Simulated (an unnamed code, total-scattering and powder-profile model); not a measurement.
# Cell from a noisy scan: K3F

Simulated profile: kinematic lines, pseudo-Voigt shape with a Gaussian part from the instrument and a Lorentzian part 0.9λ/(D cos θ) + 4ε tan θ from the sample; no absorption or asymmetry.

Set-up: Cu Kα1+Kα2 X-rays, λ = 1.5406 Å (Kα1); 5° to 45° in steps of 0.02°; instrument width H² = U tan²θ + V tan θ + W with U = 0.0234, V = -0.00299, W = 0.00815 deg²; strongest peak 10000 counts, Poisson noise, background 0.5 % of it at low angle. The phase is pure K3F. The structure is made up (other elements in a known structure type) and was relaxed with DFT (r2SCAN) in that symmetry; it need not be stable. Peaks picked from the smoothed scan:

```
2θ (°)  height  FWHM (°)
 9.142   100.0     0.198
15.864    15.3     0.216
18.336    34.6     0.231
24.344    33.6     0.246
25.924    24.9     0.245
27.640     5.8     0.256
30.524    18.1     0.268
33.385    12.5     0.269
34.587     6.2     0.254
37.084    34.0     0.319
41.648    23.3     0.312
```

Picked widths are read at half the prominence, so those of peaks with close neighbours or at the end of the range are artefacts. Each line has a Kα2 partner, which isn't picked apart here.

Q: What cell do the peaks give, and how far can it be trusted?

On hexagonal axes (1/d² = 4(h² + hk + k²)/(3a²) + l²/c²) the peaks free of neighbours at other d are 9.142° = 100, 15.864° = 110, 18.336° = 200, 24.344° = 210, 25.924° = 101, 27.640° = 300, 30.524° = 201, 33.385° = 310, 34.587° = 211, 41.648° = 311. Least squares on the picked positions gives a = 11.1663 Å, c = 3.6749 Å, r.m.s. 0.0070° in 2θ. The other picked peaks are weak, overlap or lie at the end of the range, and are left out of the fit. Where Kα1 and Kα2 aren't resolved the maximum lies above the Kα1 position, which biases the cell low.

The simulation used a = 11.1699 Å, c = 3.6773 Å in P6_3/mmc, with crystallites of 60 nm and microstrain 0.001; 15 lines above 0.2 % of the strongest lie in the range and 11 maxima were picked. The fitted edges miss the true ones by up to 0.0036 Å.

In the true structure no condition holds for general hkl: the lattice is primitive. Further conditions: hhl: l=2n (conditions on zones mark glide planes, those on rows screw axes). Absences alone leave P31c, P-31c, P6_3mc, P-62c and P6_3/mmc; intensities must choose among them.

Run time: 2.5 min on 4 threads of Intel Xeon Platinum 8581C at 2.10GHz (Emerald Rapids), shared host (unnamed code, cell relaxation, r2SCAN, K3F, 8 atoms, k-mesh 4×4×4, cutoff 500 eV).

[Logs are printed without paths, hosts, clocks, repeated set-up lines and the standing remarks that a program may print on its own settings, such as how far it seeks lower states.]

[A formula made up here can match a known compound.]
